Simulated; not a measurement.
# Amorphous Si: valence band and core levels, part 3 of 7

Aim: make a small model of amorphous Si and see how disorder spreads its core levels and valence spectrum.

DFT, PBE, plane-wave PAW, default files, scalar-relativistic.

So far. Step 3 (Dynamics at 2800 K): Beyond half the shortest lattice vector, 4.5 Å, g(r) counts periodic images.

## (4) Dynamics at 1540 K

A short run with the thermostat set to 1540 K, starting from rest and too brief to equilibrate, lets it settle further; the cutoff and mesh are cut down, since only a plausible structure is wanted.

input.yaml reads:

```yaml
crystal:
  lattice:
    - [9.030263927, 0.0, 0.0]
    - [0.0, 9.030263927, 0.0]
    - [0.0, 0.0, 9.030263927]
  atoms:
    - { symbol: Si, position: [-0.0041435239, 0.3582865539, 0.9526931389] }
    - { symbol: Si, position: [0.4990565041, 0.0838801929, 0.7050752347] }
    - { symbol: Si, position: [0.5351135746, 0.3756230522, 0.66352018] }
    - { symbol: Si, position: [0.1710634608, 0.3002292031, 0.7584031137] }
    - { symbol: Si, position: [0.3049344181, 0.5548235785, 0.7837215195] }
    - { symbol: Si, position: [0.7721879793, 0.2897913408, -0.2408705699] }
    - { symbol: Si, position: [1.0951740248, 0.1663829587, 0.3680295625] }
    - { symbol: Si, position: [0.8116473275, 0.5547403422, 0.2425079949] }
    - { symbol: Si, position: [0.7062861988, 0.0251682306, 0.8590764731] }
    - { symbol: Si, position: [0.8644745582, 0.2649819677, 0.3406901467] }
    - { symbol: Si, position: [0.1974394037, 0.6837931072, 0.6088905072] }
    - { symbol: Si, position: [0.4166817064, 0.8522053509, 0.6449238271] }
    - { symbol: Si, position: [0.9764061286, 0.7484393927, 0.2740338238] }
    - { symbol: Si, position: [0.2443702514, 0.8231639193, 0.3658800281] }
    - { symbol: Si, position: [0.1639050627, 0.4545303141, 0.2723716516] }
    - { symbol: Si, position: [0.5948836804, 0.5899573296, 0.335376195] }
    - { symbol: Si, position: [0.5511382873, 0.7523171174, 1.0567323476] }
    - { symbol: Si, position: [0.5670810412, -0.0902316145, 0.3578841531] }
    - { symbol: Si, position: [0.3647416568, 0.9468918136, 0.176862405] }
    - { symbol: Si, position: [0.6214244223, 0.2120564153, 0.3614273919] }
    - { symbol: Si, position: [0.3651818068, 0.1550424592, 0.936047356] }
    - { symbol: Si, position: [0.3680235781, 0.2542341488, 0.3213815274] }
    - { symbol: Si, position: [0.8183358924, 0.6391684486, 0.5057630787] }
    - { symbol: Si, position: [0.9455463216, 0.7853820276, 0.7178784578] }
    - { symbol: Si, position: [0.353001226, 0.6355064054, 1.1599722475] }
    - { symbol: Si, position: [0.7967258674, 0.4283842189, 0.0342510933] }
    - { symbol: Si, position: [0.9622258603, 0.3954489341, 0.5818258993] }
    - { symbol: Si, position: [0.344982517, 0.5161342145, 0.4702580389] }
    - { symbol: Si, position: [0.9376979972, -0.0285674689, -0.0653478092] }
    - { symbol: Si, position: [-0.2041806603, 0.9386961908, 0.4885799999] }
    - { symbol: Si, position: [0.5440113804, 0.6665304078, 0.796289175] }
    - { symbol: Si, position: [0.0894063448, 0.1160474116, 0.0782287798] }
    - { symbol: Si, position: [0.8740367329, 0.5752510125, 0.8373251913] }
    - { symbol: Si, position: [0.1490584961, 0.5954033572, 0.9662003123] }
    - { symbol: Si, position: [0.7773644408, -0.0685330607, 0.1521271771] }
    - { symbol: Si, position: [0.5434520641, 0.3153332065, 0.1008487296] }
kpoints:
  mp_grid: { grid: [1, 1, 1] }
scf:
  occupations: { method: fermi_dirac, width: 0.1 }
  n_extra_bands: 24
hamiltonian:
  xc: pbe
  pseudopotentials: { kind: paw }
output:
  forces: true
basis:
  ecutwfc: 320
md:
  timestep: 2.5
  n_steps: 120
  ensemble: nvt_langevin
  temperature: 1540
  seed: 1
```

Run with:

```
$ dft run input.yaml --threads 3 --pin off --max-ram 8192MiB --backend cpu --events-out ev --progress --plain --runs-dir out
```

Numbers of over 12 decimals in the logs are rounded to 6 here.

The program printed:

```text
[...]
Crystal: 36 atoms, lattice volume = 736.379 Å³
Basis set: ecut = 320 eV, 9627 PW (Γ), exchange–correlation on 108×108×108 points (8 copies of the dense FFT grid, shifted against one another)
Bands: 96, of which v1, the nominal top of the filled ones, is band 72 counted from 1 (71 counted from 0)
Symmetry: 1 space group operations
k-points: 1
[...]
SCF iter   1: F=—  HF=-22869.335327 eV  |F-HF|=—  |Δ(HF+E_count)|=         —  Δρ=7.25e-3  dr2=1.35e0  ethr=1.77e-3  ⟨swp⟩=8.0  Hψ=472  notcnv=0
[...]
SCF iter  10: F=-22869.094170 eV  HF=-22869.094170 eV  |F-HF|=2.03e-9  |Δ(HF+E_count)|=   3.02e-8  Δρ=4.99e-7  dr2=5.76e-9  ethr=2.50e-11  ⟨swp⟩=4.0  Hψ=317  notcnv=0
SCF 1 converged in 10 iterations: F = -22869.094170 eV  dr2 = 5.76e-9
[...]
md step     0: t =     0.00 fs  T =     0.0 K  F+E_penalty+E_count = -22869.09417049 eV  E_kin = 0.000000 eV  (10 SCF iters)
[...]
SCF iter   6: F=-22869.239772 eV  HF=-22869.239772 eV  |F-HF|=1.70e-9  |Δ(HF+E_count)|=   2.01e-8  Δρ=1.00e-6  dr2=1.75e-8  ethr=2.50e-11  ⟨swp⟩=4.0  Hψ=321  notcnv=0
SCF 2 converged in 6 iterations: F = -22869.239772 eV  dr2 = 1.75e-8
[...]
md step     1: t =     2.50 fs  T =   102.1 K  F+E_penalty+E_count = -22869.23977222 eV  E_kin = 0.475023 eV  (6 SCF iters)
[...]
SCF iter   1: F=—  HF=-22869.663896 eV  |F-HF|=—  |Δ(HF+E_count)|=         —  Δρ=9.35e-4  dr2=1.34e-2  ethr=6.09e-6  ⟨swp⟩=3.0  Hψ=461  notcnv=0
eigensolver tolerance schedule calibrated: the retry pair's looser diagonalisation under-reported the residual by θ = 0.35 (0.13/decade); ethr = c·dr2/N_el runs at the constant in force after the calibration composes with the one it found (an armed cap, an earlier calibration), c = 6.1e-2
[...]
SCF iter   2: F=—  HF=-22869.661419 eV  |F-HF|=—  |Δ(HF+E_count)|=   2.48e-3  Δρ=4.70e-4  dr2=2.83e-3  ethr=5.70e-6  ⟨swp⟩=3.0  Hψ=168  notcnv=0
[...]
SCF iter   7: F=-22869.661022 eV  HF=-22869.661022 eV  |F-HF|=3.43e-9  |Δ(HF+E_count)|=   4.02e-8  Δρ=5.85e-7  dr2=1.21e-8  ethr=1.53e-11  ⟨swp⟩=5.0  Hψ=320  notcnv=0
SCF 3 converged in 7 iterations: F = -22869.661022 eV  dr2 = 1.21e-8
[...]
md step     2: t =     5.00 fs  T =   296.4 K  F+E_penalty+E_count = -22869.66102184 eV  E_kin = 1.379463 eV  (7 SCF iters)
[... from here on, the SCF cycles and remarks between the steps are left out ...]
md step     3: t =     7.50 fs  T =   474.7 K  F+E_penalty+E_count = -22870.25879094 eV  E_kin = 2.208838 eV  (7 SCF iters)
md step     4: t =    10.00 fs  T =   708.5 K  F+E_penalty+E_count = -22870.92083866 eV  E_kin = 3.296988 eV  (8 SCF iters)
md step     5: t =    12.50 fs  T =   983.0 K  F+E_penalty+E_count = -22871.54690721 eV  E_kin = 4.574436 eV  (6 SCF iters)
md step     6: t =    15.00 fs  T =  1098.9 K  F+E_penalty+E_count = -22872.05571888 eV  E_kin = 5.113655 eV  (6 SCF iters)
md step     7: t =    17.50 fs  T =  1197.5 K  F+E_penalty+E_count = -22872.44116528 eV  E_kin = 5.572289 eV  (6 SCF iters)
md step     8: t =    20.00 fs  T =  1335.1 K  F+E_penalty+E_count = -22872.72443459 eV  E_kin = 6.212899 eV  (6 SCF iters)
md step     9: t =    22.50 fs  T =  1363.3 K  F+E_penalty+E_count = -22872.91861338 eV  E_kin = 6.344058 eV  (6 SCF iters)
md step    10: t =    25.00 fs  T =  1401.0 K  F+E_penalty+E_count = -22873.04694756 eV  E_kin = 6.519161 eV  (8 SCF iters)
md step    11: t =    27.50 fs  T =  1339.8 K  F+E_penalty+E_count = -22873.12746221 eV  E_kin = 6.234731 eV  (6 SCF iters)
md step    12: t =    30.00 fs  T =  1435.4 K  F+E_penalty+E_count = -22873.16211612 eV  E_kin = 6.679359 eV  (6 SCF iters)
md step    13: t =    32.50 fs  T =  1353.1 K  F+E_penalty+E_count = -22873.14794219 eV  E_kin = 6.296271 eV  (6 SCF iters)
md step    14: t =    35.00 fs  T =  1337.2 K  F+E_penalty+E_count = -22873.10572866 eV  E_kin = 6.222342 eV  (6 SCF iters)
md step    15: t =    37.50 fs  T =  1406.4 K  F+E_penalty+E_count = -22873.05732523 eV  E_kin = 6.544452 eV  (6 SCF iters)
md step    16: t =    40.00 fs  T =  1344.7 K  F+E_penalty+E_count = -22872.99797906 eV  E_kin = 6.257509 eV  (6 SCF iters)
md step    17: t =    42.50 fs  T =  1434.3 K  F+E_penalty+E_count = -22872.92750606 eV  E_kin = 6.674180 eV  (6 SCF iters)
md step    18: t =    45.00 fs  T =  1433.8 K  F+E_penalty+E_count = -22872.84131026 eV  E_kin = 6.672001 eV  (6 SCF iters)
md step    19: t =    47.50 fs  T =  1343.2 K  F+E_penalty+E_count = -22872.75109688 eV  E_kin = 6.250620 eV  (7 SCF iters)
md step    20: t =    50.00 fs  T =  1261.7 K  F+E_penalty+E_count = -22872.66588347 eV  E_kin = 5.871141 eV  (8 SCF iters)
md step    21: t =    52.50 fs  T =  1275.3 K  F+E_penalty+E_count = -22872.60170392 eV  E_kin = 5.934550 eV  (6 SCF iters)
md step    22: t =    55.00 fs  T =  1349.6 K  F+E_penalty+E_count = -22872.60443886 eV  E_kin = 6.280091 eV  (6 SCF iters)
md step    23: t =    57.50 fs  T =  1375.3 K  F+E_penalty+E_count = -22872.70524937 eV  E_kin = 6.399594 eV  (6 SCF iters)
md step    24: t =    60.00 fs  T =  1450.3 K  F+E_penalty+E_count = -22872.87447379 eV  E_kin = 6.748704 eV  (6 SCF iters)
md step    25: t =    62.50 fs  T =  1561.9 K  F+E_penalty+E_count = -22873.06751311 eV  E_kin = 7.267999 eV  (6 SCF iters)
md step    26: t =    65.00 fs  T =  1533.1 K  F+E_penalty+E_count = -22873.23625150 eV  E_kin = 7.134227 eV  (7 SCF iters)
md step    27: t =    67.50 fs  T =  1555.7 K  F+E_penalty+E_count = -22873.36620534 eV  E_kin = 7.239058 eV  (6 SCF iters)
md step    28: t =    70.00 fs  T =  1599.7 K  F+E_penalty+E_count = -22873.46702074 eV  E_kin = 7.443887 eV  (6 SCF iters)
md step    29: t =    72.50 fs  T =  1595.9 K  F+E_penalty+E_count = -22873.49712790 eV  E_kin = 7.426488 eV  (6 SCF iters)
md step    30: t =    75.00 fs  T =  1592.3 K  F+E_penalty+E_count = -22873.45209435 eV  E_kin = 7.409660 eV  (8 SCF iters)
md step    31: t =    77.50 fs  T =  1614.7 K  F+E_penalty+E_count = -22873.37920527 eV  E_kin = 7.513669 eV  (7 SCF iters)
md step    32: t =    80.00 fs  T =  1550.2 K  F+E_penalty+E_count = -22873.28878706 eV  E_kin = 7.213869 eV  (7 SCF iters)
md step    33: t =    82.50 fs  T =  1499.7 K  F+E_penalty+E_count = -22873.18533942 eV  E_kin = 6.978599 eV  (7 SCF iters)
md step    34: t =    85.00 fs  T =  1420.0 K  F+E_penalty+E_count = -22873.12692965 eV  E_kin = 6.607860 eV  (6 SCF iters)
md step    35: t =    87.50 fs  T =  1347.6 K  F+E_penalty+E_count = -22873.17721340 eV  E_kin = 6.270820 eV  (6 SCF iters)
md step    36: t =    90.00 fs  T =  1486.6 K  F+E_penalty+E_count = -22873.33544039 eV  E_kin = 6.917693 eV  (6 SCF iters)
md step    37: t =    92.50 fs  T =  1598.2 K  F+E_penalty+E_count = -22873.55807204 eV  E_kin = 7.437222 eV  (6 SCF iters)
md step    38: t =    95.00 fs  T =  1655.8 K  F+E_penalty+E_count = -22873.78292474 eV  E_kin = 7.705056 eV  (6 SCF iters)
md step    39: t =    97.50 fs  T =  1653.2 K  F+E_penalty+E_count = -22873.93586237 eV  E_kin = 7.692913 eV  (6 SCF iters)
[...]
md step    68: t =   170.00 fs  T =  1375.3 K  F+E_penalty+E_count = -22873.84587685 eV  E_kin = 6.399654 eV  (6 SCF iters)
md step    69: t =   172.50 fs  T =  1269.7 K  F+E_penalty+E_count = -22873.55272634 eV  E_kin = 5.908391 eV  (6 SCF iters)
md step    70: t =   175.00 fs  T =  1219.3 K  F+E_penalty+E_count = -22873.25671998 eV  E_kin = 5.673633 eV  (8 SCF iters)
md step    71: t =   177.50 fs  T =  1216.3 K  F+E_penalty+E_count = -22872.99187083 eV  E_kin = 5.660068 eV  (6 SCF iters)
md step    72: t =   180.00 fs  T =  1164.1 K  F+E_penalty+E_count = -22872.82339757 eV  E_kin = 5.416953 eV  (6 SCF iters)
md step    73: t =   182.50 fs  T =  1119.4 K  F+E_penalty+E_count = -22872.82460401 eV  E_kin = 5.209107 eV  (6 SCF iters)
md step    74: t =   185.00 fs  T =  1144.1 K  F+E_penalty+E_count = -22873.00306468 eV  E_kin = 5.323886 eV  (7 SCF iters)
md step    75: t =   187.50 fs  T =  1207.7 K  F+E_penalty+E_count = -22873.29996311 eV  E_kin = 5.619690 eV  (7 SCF iters)
md step    76: t =   190.00 fs  T =  1312.9 K  F+E_penalty+E_count = -22873.63698132 eV  E_kin = 6.109516 eV  (7 SCF iters)
md step    77: t =   192.50 fs  T =  1419.8 K  F+E_penalty+E_count = -22873.95768361 eV  E_kin = 6.606697 eV  (7 SCF iters)
md step    78: t =   195.00 fs  T =  1541.7 K  F+E_penalty+E_count = -22874.26867271 eV  E_kin = 7.173901 eV  (7 SCF iters)
SCF iter   1: F=—  HF=-22874.565023 eV  |F-HF|=—  |Δ(HF+E_count)|=         —  Δρ=3.12e-4  dr2=1.36e-3  ethr=1.11e-5  ⟨swp⟩=5.0  Hψ=258  notcnv=0
[...]
SCF iter   7: F=-22874.564793 eV  HF=-22874.564793 eV  |F-HF|=5.84e-9  |Δ(HF+E_count)|=   7.94e-9  Δρ=6.41e-7  dr2=8.87e-9  ethr=2.50e-11  ⟨swp⟩=4.0  Hψ=310  notcnv=0
SCF 80 converged in 7 iterations: F = -22874.564793 eV  dr2 = 8.87e-9
[...]
md step    79: t =   197.50 fs  T =  1689.6 K  F+E_penalty+E_count = -22874.56479290 eV  E_kin = 7.862201 eV  (7 SCF iters)
[...]
SCF iter   1: F=—  HF=-22874.836372 eV  |F-HF|=—  |Δ(HF+E_count)|=         —  Δρ=1.98e-3  dr2=5.41e-2  ethr=3.61e-5
```

It took 2.5 min on 3 threads of Intel Xeon at 2.80GHz (Skylake/Cascade Lake), shared host; peak memory 0.52 GiB.

The trajectory, sampled:

| time (fs) | T (K) | potential (meV/atom) |
| --- | --- | --- |
| 0.0 | 0 | 0.0 |
| 20.0 | 1335 | -100.8 |
| 40.0 | 1345 | -108.4 |
| 60.0 | 1450 | -105.0 |
| 80.0 | 1550 | -116.5 |
| 100.0 | 1682 | -136.3 |
| 120.0 | 1413 | -99.0 |
| 140.0 | 1647 | -142.7 |
| 160.0 | 1664 | -157.0 |
| 180.0 | 1164 | -103.6 |
| 200.0 | 1686 | -159.2 |
| 220.0 | 1847 | -146.2 |
| 240.0 | 1556 | -98.0 |
| 260.0 | 1677 | -128.0 |
| 280.0 | 1643 | -120.4 |
| 300.0 | 1528 | -102.0 |

Mean square displacement at the end: Si 1.7 Å².

Positions (Å) and forces (eV/Å) at 300.0 fs:

```xyz
36
Lattice="9.030 0.000 0.000 0.000 9.030 0.000 0.000 0.000 9.030" Properties=species:S:1:pos:R:3:forces:R:3 pbc="T T T"
Si   -1.637    1.116    9.826    1.308   -1.027   -2.730
Si    4.591    1.012    6.627    0.240   -0.113   -0.047
Si    5.356    3.340    5.313   -0.085   -1.099    0.758
Si    1.798    2.920    7.374   -0.114    0.738    1.199
Si    4.085    4.229    7.237    0.036   -0.162   -0.261
Si    7.799    2.768   -3.167   -0.014   -0.236    0.828
Si    9.800    0.598    3.110   -0.737   -0.945    1.120
Si    6.866    4.870    2.001   -0.709    0.780   -2.965
Si    7.202   -0.036    7.271   -0.269    0.045   -1.072
Si    6.752    2.200    2.633   -0.358    0.449    1.320
Si    1.764    6.600    6.203    0.086   -0.440   -0.314
Si    4.085    6.874    5.831    0.030    1.094    1.371
Si    8.628    6.963    3.093    0.275    0.106    1.421
Si    2.385    8.016    3.869    0.643   -0.559   -0.105
Si    1.006    3.909    2.459   -0.773    0.816   -0.851
Si    4.515    5.554    2.164   -1.054   -0.213    0.521
Si    4.918    7.603    9.984    0.441   -0.668   -0.862
Si    5.574   -1.419    3.255   -0.040    0.629    0.963
Si    4.998    9.906    0.194   -0.306    0.435   -0.454
Si    4.591    1.265    3.590    0.644   -0.630    0.785
Si    2.674    1.425    9.119    1.296    1.227   -1.221
Si    2.418    2.235    3.231    0.036   -0.174   -0.777
Si    5.684    5.580    4.771    0.359    0.687   -0.731
Si    8.414    7.136    5.811   -0.783    0.146   -0.503
Si    2.245    5.557   12.607    0.351    0.699    0.298
Si    7.451    3.512   -0.306    0.108    0.010    0.844
Si    7.873    4.029    3.698    2.044   -0.802    2.241
Si    2.935    2.926    5.356    0.285    0.475    0.760
Si    9.078   -2.246   -0.683    0.080    1.844   -1.010
Si   -1.826    9.255    4.067    0.751   -0.136    0.678
Si    5.937    6.721    7.543   -0.902    0.893   -0.019
Si    0.822    0.686    0.858   -2.058   -1.196   -0.510
Si    7.548    5.033    6.830    0.012    0.305   -0.277
Si    0.624    4.774    9.135    0.349   -3.016    0.272
Si    7.467   -1.966    1.055   -0.818    0.728   -0.489
Si    4.632    3.017    1.544   -0.352   -0.688   -0.179
```

From the last frames. The pair distribution g(r), Si–Si by r; read off at these points:

| r (Å) | pair distribution g(r), Si–Si |
| --- | --- |
| 0.04 | 0 |
| 0.34 | 0 |
| 0.64 | 0 |
| 0.86 | 0 |
| 1.16 | 0 |
| 1.46 | 0 |
| 1.76 | 0 |
| 1.99 | 0 |
| 2.29 | 1.18 |
| 2.44 | 2.92 |
| 2.59 | 1.33 |
| 2.81 | 1.49 |
| 2.89 | 1.30 |
| 3.11 | 1.12 |
| 3.41 | 0.802 |
| 3.71 | 1.25 |
| 3.86 | 1.26 |
| 4.01 | 1.14 |
| 4.24 | 1.03 |
| 4.54 | 0.798 |
| 4.84 | 0.979 |
| 5.14 | 1.02 |
| 5.29 | 1.29 |
| 5.36 | 1.13 |
| 5.59 | 1.27 |
| 5.66 | 1.17 |
| 5.96 | 1.11 |

Beyond half the shortest lattice vector, 4.5 Å, g(r) counts periodic images.

This step gave:

```
free energy             : -22872.7658 eV
energy at zero smearing : -22872.5540 eV
smearing term TS        : 0.4236 eV
Fermi energy            : 6.029 eV
gap by band count       : 0.06996 eV
```

(Continued in part 4 of 7.)

[Logs are printed without paths, hosts, clocks, repeated set-up lines and the standing remarks that a program may print on its own settings, such as how far it seeks lower states.]

[Hosts, paths, dates, database ids (printed as entryN), source tags and the programs' standing remarks are cut or masked in the printed files.]

[Maps of the electrostatic potential energy from the program leave out the sawtooth potential of an applied field or a dipole correction, so their vacuum need not be flat; work functions include it.]
